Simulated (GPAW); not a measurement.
**S/Mo(100): work function by functional and basis**

How far do functional and basis move the work function of S/Mo(100)?

Program: GPAW 26.7.0. Level of theory: GPAW, PAW setups; slab in vacuum, relaxation, in the first sound run; inputs show where later runs differ. Results are calculated unless marked as measured.

Most raw output is cut from this account.

## Step 1: Set-up

The cell holds 6 atoms: 5 Mo and 1 S. Cell: a = 3.150 Å, b = 3.150 Å, c = 25.020 Å, α = 90.0°, β = 90.0°, γ = 90.0°. Vacuum lies along c.

## Step 2: Relaxing the atoms

The atoms are relaxed first, since the surface dipole, and with it the work function, follows the positions of the outer layers. The lowest 3 atoms are held at bulk positions and keep their forces.

Input file run.py:

```python
import json
import numpy as np
from ase import Atoms
from ase.constraints import FixAtoms
from ase.optimize import BFGS
from gpaw import GPAW, PW

slab = Atoms(
    ['Mo', 'Mo', 'Mo', 'Mo', 'Mo', 'S'],
    positions=[
        [0.00000, 0.00000, 8.00000],
        [1.57500, 1.57500, 9.57500],
        [0.00000, 0.00000, 11.15000],
        [1.57500, 1.57500, 12.72500],
        [0.00000, 0.00000, 14.30000],
        [0.00000, 0.00000, 17.01950]],
    cell=[[3.15, 0.0, 0.0], [0.0, 3.15, 0.0], [0.0, 0.0, 25.0195]],
    pbc=[True, True, False])

slab.calc = GPAW(mode=PW(400), xc='PBE', kpts={'size': (10, 10, 1), 'gamma': True},
                 occupations={'name': 'fermi-dirac', 'width': 0.1}, nbands='160%',
                 convergence={'density': 1e-05}, maxiter=200,
                 poissonsolver={'dipolelayer': 'xy'},
                 symmetry={'tolerance': 1e-3, 'extra_ids': [1, 1, 1, 0, 0, 0]}, txt='slab.txt')
result = {}
slab.set_constraint(FixAtoms([0, 1, 2]))
path = []
opt = BFGS(slab, maxstep=0.2)
opt.attach(lambda: path.append((slab.get_potential_energy(), slab.positions.tolist(), slab.get_forces().tolist())))
result['relaxed'] = bool(opt.run(fmax=0.03, steps=40))
result['path'] = path
energy = slab.get_potential_energy()
fermi = slab.calc.get_fermi_level()
v = slab.calc.get_electrostatic_potential().mean((0, 1)) - fermi
n = slab.calc.get_pseudo_density().mean((0, 1))
L = slab.cell[2, 2]
z = np.arange(len(v)) * L / len(v)
low, high = slab.positions[:, 2].min(), slab.positions[:, 2].max()
below, above = np.interp([low - 5.8, high + 5.8], z, v)
slopes = [np.interp(x, z, np.gradient(v, z)) for x in (low - 5.8, high + 5.8)]
eps = np.array([[slab.calc.get_eigenvalues(k, s) for k in range(len(slab.calc.get_ibz_k_points()))]
                for s in range(slab.calc.get_number_of_spins())]) - fermi
top, bottom = eps[eps < 0].max(), eps[eps > 0].min()
dipole = slab.get_dipole_moment()[2]
print(f'energy {energy:.4f} eV, Fermi level {fermi:.4f} eV, dipole {dipole:.5f} e A')
print(f'potential 5.8 A off the faces, from the Fermi level: lower {below:.4f} eV, upper {above:.4f} eV')
print(f'slope of the potential there: lower {slopes[0]:.5f}, upper {slopes[1]:.5f} eV/A')
print(f'nearest levels on the mesh: {top:.4f} and {bottom:.4f} eV')
print('magnetic moment', round(slab.get_magnetic_moment(), 3))
result.update(energy=energy, fermi=fermi, dipole=dipole, below=below, above=above, slopes=slopes, edges=[top, bottom],
              z=z.tolist(), v=v.tolist(), n=n.tolist(), positions=slab.positions.tolist(),
              forces=slab.get_forces(apply_constraint=False).tolist(), moments=slab.get_magnetic_moments().tolist())
json.dump(result, open('result.json', 'w'))
```

Command:

```bash
OMP_NUM_THREADS=1 OPENBLAS_NUM_THREADS=1 python run.py
```

Elapsed: 46 min, on 1 thread of Arm Neoverse V1, shared host; peak memory 0.3 GiB.

Relaxation path:

| step | energy less that of the first step (eV) | largest force (eV/Å) |
| --- | --- | --- |
| 1 | 0.0000 | 2.2598 |
| 2 | -0.1232 | 2.3294 |
| 3 | -0.8614 | 2.0366 |
| 4 | -0.6730 | 5.5352 |
| 5 | -0.9924 | 1.3840 |
| 6 | -1.0331 | 0.8907 |
| 7 | -1.0554 | 0.8084 |
| 8 | -1.0622 | 0.6270 |
| 9 | -1.0989 | 0.4774 |
| 10 | -1.1142 | 0.3868 |
| 11 | -1.1213 | 0.3018 |
| 12 | -1.1252 | 0.2266 |
| 13 | -1.1268 | 0.1327 |
| 14 | -1.1275 | 0.0449 |
| 15 | -1.1274 | 0.0096 |

The atoms that moved most (Å):

| atom | dx | dy | dz | length |
| --- | --- | --- | --- | --- |
| S6 | 0.000 | 0.000 | -0.521 | 0.521 |
| Mo5 | 0.000 | 0.000 | 0.054 | 0.054 |
| Mo4 | 0.000 | 0.000 | 0.027 | 0.027 |

Final coordinates:

```xyz
6
Lattice="3.1500 0.0000 0.0000 0.0000 3.1500 0.0000 0.0000 0.0000 25.0195" Properties=species:S:1:pos:R:3
Mo    0.0000    0.0000    8.0000
Mo    1.5750    1.5750    9.5750
Mo    0.0000    0.0000   11.1500
Mo    1.5750    1.5750   12.7520
Mo    0.0000    0.0000   14.3538
S     0.0000    0.0000   16.4987
```

Numbers from this step:

```
dipole along the normal                    : -0.08264 e·Å
levels nearest the Fermi level on the mesh : -0.009829, 0.05759 eV from the Fermi level
upper work function                        : 5.468 eV
lower work function                        : 3.956 eV
```

Electrostatic potential energy of an electron (without an applied field's), less the Fermi level, planar mean against z:

z (Å), electrostatic potential energy of an electron (without an applied field's), less the Fermi level, planar mean (eV) and a bar from the least value:
```
      0.0        4.7 #############################
      0.5        4.0 ############################
      1.0        4.0 ############################
      1.5        4.0 ############################
      2.0        4.0 ############################
      2.5        4.0 ############################
      3.0        4.0 ############################
      3.5        4.0 ############################
      4.0        4.0 ############################
      4.5        3.9 ############################
      5.0        3.9 ############################
      5.5        3.8 ############################
      6.0        3.5 ############################
      6.5        2.6 ##########################
      7.0       -0.1 #######################
      7.5       -8.6 #############
      8.0      -19.0 
      8.5      -10.5 ###########
      9.0       -9.2 ############
      9.5      -19.2 
     10.0      -12.5 ########
     10.5       -8.6 #############
     11.0      -18.4 #
     11.5      -14.1 ######
     12.0       -7.4 ##############
     12.5      -16.3 ####
     13.0      -16.4 ###
     13.5       -7.4 ##############
     14.0      -13.8 #######
     14.5      -18.1 #
     15.0       -5.1 #################
     15.5        1.3 #########################
     16.0       -3.3 ###################
     16.5      -15.4 #####
     17.0       -3.2 ###################
     17.5        3.6 ############################
     18.0        5.1 ##############################
     18.5        5.4 ##############################
     19.0        5.5 ##############################
     19.5        5.5 ##############################
     20.0        5.5 ##############################
     20.5        5.5 ##############################
     21.0        5.5 ##############################
     21.5        5.5 ##############################
     22.0        5.5 ##############################
     22.5        5.5 ##############################
     23.0        5.5 ##############################
     23.5        5.5 ##############################
     24.0        5.5 ##############################
     24.5        5.5 ##############################
```

The pseudo valence density, planar mean by z:

| z (Å) | pseudo valence density, planar mean (e/Å³) |
| --- | --- |
| 3.5 | 5.5e-5 |
| 4.0 | 1.6e-4 |
| 4.5 | 4.8e-4 |
| 5.0 | 0.00138 |
| 5.5 | 0.00416 |
| 6.0 | 0.0121 |
| 6.5 | 0.0359 |
| 7.0 | 0.129 |
| 7.5 | 0.535 |
| 8.0 | 1.38 |
| 8.5 | 0.666 |
| 9.0 | 0.595 |
| 9.5 | 1.36 |
| 10.0 | 0.762 |
| 10.5 | 0.539 |
| 11.0 | 1.30 |
| 11.5 | 0.910 |
| 12.0 | 0.491 |
| 12.5 | 1.12 |
| 13.0 | 1.11 |
| 13.5 | 0.488 |
| 14.0 | 0.893 |
| 14.5 | 1.23 |
| 15.0 | 0.344 |
| 15.5 | 0.232 |
| 16.0 | 0.355 |
| 16.5 | 0.311 |
| 17.0 | 0.304 |
| 17.5 | 0.104 |
| 18.0 | 0.0229 |
| 18.5 | 0.00459 |
| 19.0 | 9.0e-4 |
| 19.5 | 1.9e-4 |
| 20.0 | 3.7e-5 |

The relaxation lowered the energy of the cell by 1.13 eV (energies extrapolated to zero smearing; the optimiser's log prints free energies). The largest force left on a free atom is 0.0096 eV/Å.

## Step 3: Plane waves, PBE

With the geometry fixed, the planar mean of the potential gives the vacuum level on each side.

This step: GPAW, PAW setups; slab in vacuum (GPAW 26.7.0).

Changes to run.py since step 2:

```diff
@@ -3,4 +3,2 @@
 from ase import Atoms
-from ase.constraints import FixAtoms
-from ase.optimize import BFGS
 from gpaw import GPAW, PW
@@ -13,5 +11,5 @@
         [0.00000, 0.00000, 11.15000],
-        [1.57500, 1.57500, 12.72500],
-        [0.00000, 0.00000, 14.30000],
-        [0.00000, 0.00000, 17.01950]],
+        [1.57500, 1.57500, 12.75198],
+        [0.00000, 0.00000, 14.35377],
+        [0.00000, 0.00000, 16.49865]],
     cell=[[3.15, 0.0, 0.0], [0.0, 3.15, 0.0], [0.0, 0.0, 25.0195]],
@@ -23,10 +21,4 @@
                  poissonsolver={'dipolelayer': 'xy'},
-                 symmetry={'tolerance': 1e-3, 'extra_ids': [1, 1, 1, 0, 0, 0]}, txt='slab.txt')
+                 symmetry={'tolerance': 1e-3}, txt='slab.txt')
 result = {}
-slab.set_constraint(FixAtoms([0, 1, 2]))
-path = []
-opt = BFGS(slab, maxstep=0.2)
-opt.attach(lambda: path.append((slab.get_potential_energy(), slab.positions.tolist(), slab.get_forces().tolist())))
-result['relaxed'] = bool(opt.run(fmax=0.03, steps=40))
-result['path'] = path
 energy = slab.get_potential_energy()
```

The job ended after 4.2 min (1 thread; peak memory 0.29 GiB).

This step gave:

* dipole along the normal: -0.08284 e·Å
* levels nearest the Fermi level on the mesh: -0.009905, 0.05754 eV from the Fermi level

The electrostatic potential energy of an electron (without an applied field's), less the Fermi level, planar mean oscillates, so the rows of the table below give means over windows of 1.62 Å about each position, cut where the curve ends. Its maxima inside the range that stand out by 2 % of the span (Å: eV): 8.8: -7.39, 10.3: -7.92, 12.0: -7.30, 13.6: -7.21, 15.5: 1.45, 23.5: 5.47. Its minima: 8.0: -19.1, 9.6: -19.6, 11.2: -19.7, 12.7: -19.4, 14.4: -19.4, 16.5: -15.6.

The electrostatic potential energy of an electron (without an applied field's), less the Fermi level, planar mean by z; means over each step:

| z (Å) | electrostatic potential energy of an electron (without an applied field's), less the Fermi level, planar mean (eV) |
| --- | --- |
| 0.81 | 4.04 |
| 2.43 | 3.96 |
| 4.05 | 3.95 |
| 5.67 | 3.59 |
| 7.29 | -6.38 |
| 8.91 | -13.3 |
| 10.53 | -13.6 |
| 12.15 | -13.1 |
| 13.77 | -13.1 |
| 15.39 | -3.83 |
| 17.01 | -4.42 |
| 18.63 | 5.34 |
| 20.25 | 5.47 |
| 21.87 | 5.47 |
| 23.49 | 5.47 |

The pseudo valence density, planar mean oscillates, so the rows of the table below give means over windows of 1.67 Å about each position, cut where the curve ends. Its maxima inside the range that stand out by 2 % of the span (Å: e/Å³): 7.9: 1.40, 9.6: 1.46, 11.1: 1.40, 12.7: 1.45, 14.4: 1.42, 16.1: 0.368, 16.9: 0.344. Its minima: 8.8: 0.493, 10.4: 0.489, 11.9: 0.476, 13.6: 0.470, 15.4: 0.221, 16.5: 0.307.

The pseudo valence density, planar mean by z; means over each step:

| z (Å) | pseudo valence density, planar mean (e/Å³) |
| --- | --- |
| 2.50 | 1.0e-5 |
| 4.17 | 3.9e-4 |
| 5.84 | 0.0144 |
| 7.51 | 0.664 |
| 9.18 | 0.892 |
| 10.86 | 0.881 |
| 12.52 | 0.869 |
| 14.20 | 0.825 |
| 15.86 | 0.300 |
| 17.54 | 0.140 |
| 19.20 | 0.00130 |
| 20.88 | 6.5e-6 |

Force by atom:

| atom | x (eV/Å) | y (eV/Å) | z (eV/Å) | size |
| --- | --- | --- | --- | --- |
| Mo1 | 0.00 | 0.00 | 1.36 | 1.36 |
| Mo2 | 0.00 | 0.00 | -1.17 | 1.17 |
| Mo3 | 0.00 | 0.00 | -0.19 | 0.19 |
| Mo4 | 0.00 | 0.00 | 0.00 | 0.00 |
| Mo5 | 0.00 | 0.00 | -0.01 | 0.01 |
| S6 | 0.00 | 0.00 | 0.01 | 0.01 |

The potential is flat to 4.1e-4 eV/Å where it is read, so the vacuum is wide enough.

## Step 4: Self-consistent run: xc = "LDA"

The same geometry under LDA, to see how far the functional moves the levels against the vacuum.

Changes to run.py since step 3:

```diff
@@ -17,3 +17,3 @@
 
-slab.calc = GPAW(mode=PW(400), xc='PBE', kpts={'size': (10, 10, 1), 'gamma': True},
+slab.calc = GPAW(mode=PW(400), xc='LDA', kpts={'size': (10, 10, 1), 'gamma': True},
                  occupations={'name': 'fermi-dirac', 'width': 0.1}, nbands='160%',
```

Run time: 4 min. Hardware: 1 thread; peak memory 0.29 GiB.

Numbers from this step:

| Quantity | Value |
| --- | --- |
| dipole along the normal | -0.07668 e·Å |
| levels nearest the Fermi level on the mesh | -0.01079, 0.05214 eV from the Fermi level |
| upper work function | 5.675 eV |
| lower work function | 4.276 eV |

The electrostatic potential energy of an electron (without an applied field's), less the Fermi level, planar mean oscillates, so the rows of the table below give means over windows of 1.62 Å about each position, cut where the curve ends. Its maxima inside the range that stand out by 2 % of the span (Å: eV): 8.8: -7.10, 10.3: -7.62, 12.0: -7.01, 13.6: -6.92, 15.5: 1.70. Its minima: 8.0: -18.8, 9.6: -19.4, 11.2: -19.5, 12.7: -19.2, 14.4: -19.1, 16.5: -15.4.

Table of electrostatic potential energy of an electron (without an applied field's), less the Fermi level, planar mean by z; means over each step:

| z (Å) | electrostatic potential energy of an electron (without an applied field's), less the Fermi level, planar mean (eV) |
| --- | --- |
| 0.81 | 4.36 |
| 2.43 | 4.28 |
| 4.05 | 4.27 |
| 5.67 | 3.92 |
| 7.29 | -6.12 |
| 8.91 | -13.0 |
| 10.53 | -13.3 |
| 12.15 | -12.9 |
| 13.77 | -12.8 |
| 15.39 | -3.57 |
| 17.01 | -4.24 |
| 18.63 | 5.54 |
| 20.25 | 5.67 |
| 21.87 | 5.68 |
| 23.49 | 5.68 |

The pseudo valence density, planar mean oscillates, so the rows of the table below give means over windows of 1.67 Å about each position, cut where the curve ends. Its maxima inside the range that stand out by 2 % of the span (Å: e/Å³): 7.9: 1.40, 9.6: 1.45, 11.1: 1.40, 12.7: 1.45, 14.4: 1.42, 16.1: 0.367, 16.9: 0.343. Its minima: 8.8: 0.495, 10.4: 0.491, 11.9: 0.478, 13.6: 0.472, 15.4: 0.221, 16.5: 0.309.

The pseudo valence density, planar mean by z; means over each step:

z (Å), pseudo valence density, planar mean (e/Å³) and a bar:
```
     2.50       0.00 
     4.17       0.00 
     5.84       0.01 
     7.51       0.66 ######################
     9.18       0.89 ##############################
    10.86       0.88 ##############################
    12.52       0.87 #############################
    14.20       0.82 ############################
    15.86       0.30 ##########
    17.54       0.14 #####
    19.20       0.00 
    20.88       0.00
```

Force by atom:

| atom | x (eV/Å) | y (eV/Å) | z (eV/Å) | size |
| --- | --- | --- | --- | --- |
| Mo1 | 0.00 | 0.00 | 2.12 | 2.12 |
| Mo2 | 0.00 | 0.00 | -1.12 | 1.12 |
| Mo3 | 0.00 | 0.00 | -0.20 | 0.20 |
| Mo4 | 0.00 | 0.00 | -0.04 | 0.04 |
| Mo5 | 0.00 | 0.00 | -0.11 | 0.11 |
| S6 | 0.00 | 0.00 | -0.64 | 0.64 |

The upper face's work function is 5.675 eV, against 5.468 eV in the first plane-wave PBE run at this geometry.

## Step 5: Self-consistent run: xc = "vdW-DF2"

The same geometry under vdW-DF2, to see how far the functional moves the levels against the vacuum (the van der Waals functionals take revPBE setups).

Changes to run.py since step 4:

```diff
@@ -17,3 +17,3 @@
 
-slab.calc = GPAW(mode=PW(400), xc='LDA', kpts={'size': (10, 10, 1), 'gamma': True},
+slab.calc = GPAW(mode=PW(400), xc='vdW-DF2', kpts={'size': (10, 10, 1), 'gamma': True},
                  occupations={'name': 'fermi-dirac', 'width': 0.1}, nbands='160%',
```

It took 3.4 min on 1 thread; peak memory 0.43 GiB.

Numbers from this step:

```
dipole along the normal                    : -0.07953 e·Å
levels nearest the Fermi level on the mesh : -0.008046, 5.59e-4 eV from the Fermi level
upper work function                        : 5.850 eV
lower work function                        : 4.399 eV
```

The upper face's work function is 5.850 eV, against 5.468 eV in the first plane-wave PBE run at this geometry.

## Step 6: OptPBE vdW: xc = "optPBE-vdW"

The same geometry under optPBE-vdW, to see how far the functional moves the levels against the vacuum (the van der Waals functionals take revPBE setups).

Changes to run.py since step 5:

```diff
@@ -17,3 +17,3 @@
 
-slab.calc = GPAW(mode=PW(400), xc='vdW-DF2', kpts={'size': (10, 10, 1), 'gamma': True},
+slab.calc = GPAW(mode=PW(400), xc='optPBE-vdW', kpts={'size': (10, 10, 1), 'gamma': True},
                  occupations={'name': 'fermi-dirac', 'width': 0.1}, nbands='160%',
```

The job ended after 3.5 min (1 thread; peak memory 0.43 GiB).

Numbers from this step:

```
dipole along the normal                    : -0.08148 e·Å
levels nearest the Fermi level on the mesh : -0.006929, 0.03785 eV from the Fermi level
upper work function                        : 5.677 eV
lower work function                        : 4.190 eV
```

The electrostatic potential energy of an electron (without an applied field's), less the Fermi level, planar mean oscillates, so the rows of the table below give means over windows of 1.62 Å about each position, cut where the curve ends. Its maxima inside the range that stand out by 2 % of the span (Å: eV): 8.8: -7.39, 10.3: -7.91, 12.0: -7.31, 13.6: -7.22, 15.5: 1.42, 23.5: 5.68. Its minima: 8.0: -19.0, 9.6: -19.6, 11.2: -19.7, 12.7: -19.4, 14.4: -19.3, 16.5: -15.5.

Table of electrostatic potential energy of an electron (without an applied field's), less the Fermi level, planar mean by z; means over each step:

| z (Å) | electrostatic potential energy of an electron (without an applied field's), less the Fermi level, planar mean (eV) |
| --- | --- |
| 0.81 | 4.28 |
| 2.43 | 4.19 |
| 4.05 | 4.17 |
| 5.67 | 3.77 |
| 7.29 | -6.32 |
| 8.91 | -13.3 |
| 10.53 | -13.6 |
| 12.15 | -13.1 |
| 13.77 | -13.0 |
| 15.39 | -3.82 |
| 17.01 | -4.32 |
| 18.63 | 5.53 |
| 20.25 | 5.68 |
| 21.87 | 5.68 |
| 23.49 | 5.68 |

The upper face's work function is 5.677 eV, against 5.468 eV in the first plane-wave PBE run at this geometry.

## Step 7: Self-consistent run: xc = "revPBE"

The same geometry under revPBE, to see how far the functional moves the levels against the vacuum.

Changes to run.py since step 6:

```diff
@@ -17,3 +17,3 @@
 
-slab.calc = GPAW(mode=PW(400), xc='optPBE-vdW', kpts={'size': (10, 10, 1), 'gamma': True},
+slab.calc = GPAW(mode=PW(400), xc='revPBE', kpts={'size': (10, 10, 1), 'gamma': True},
                  occupations={'name': 'fermi-dirac', 'width': 0.1}, nbands='160%',
```

The job ended after 3.5 min (1 thread; peak memory 0.29 GiB).

Numbers from this step:

| Quantity | Value |
| --- | --- |
| dipole along the normal | -0.08644 e·Å |
| levels nearest the Fermi level on the mesh | -0.007450, 0.05480 eV from the Fermi level |
| upper work function | 5.379 eV |
| lower work function | 3.802 eV |

The electrostatic potential energy of an electron (without an applied field's), less the Fermi level, planar mean oscillates, so the rows of the table below give means over windows of 1.62 Å about each position, cut where the curve ends. Its maxima inside the range that stand out by 2 % of the span (Å: eV): 8.8: -7.45, 10.3: -7.97, 12.0: -7.36, 13.6: -7.27, 15.5: 1.38, 23.5: 5.38. Its minima: 8.0: -19.1, 9.6: -19.7, 11.2: -19.7, 12.7: -19.5, 14.4: -19.4, 16.5: -15.6.

Electrostatic potential energy of an electron (without an applied field's), less the Fermi level, planar mean against z; means over each step:

z (Å), electrostatic potential energy of an electron (without an applied field's), less the Fermi level, planar mean (eV) and a bar from the least value:
```
     0.81        3.9 ############################
     2.43        3.8 ############################
     4.05        3.8 ###########################
     5.67        3.4 ###########################
     7.29       -6.5 ###########
     8.91      -13.3 #
    10.53      -13.7 
    12.15      -13.2 #
    13.77      -13.1 #
    15.39       -3.9 ###############
    17.01       -4.5 ##############
    18.63        5.2 ##############################
    20.25        5.4 ##############################
    21.87        5.4 ##############################
    23.49        5.4 ##############################
```

The upper face's work function is 5.379 eV, against 5.468 eV in the first plane-wave PBE run at this geometry.

[end of part 1 of 2]

[Logs are printed without paths, hosts, clocks, repeated set-up lines and the standing remarks that a program may print on its own settings, such as how far it seeks lower states.]

[Hosts, paths, dates, database ids (printed as entryN), source tags and the programs' standing remarks are cut or masked in the printed files.]
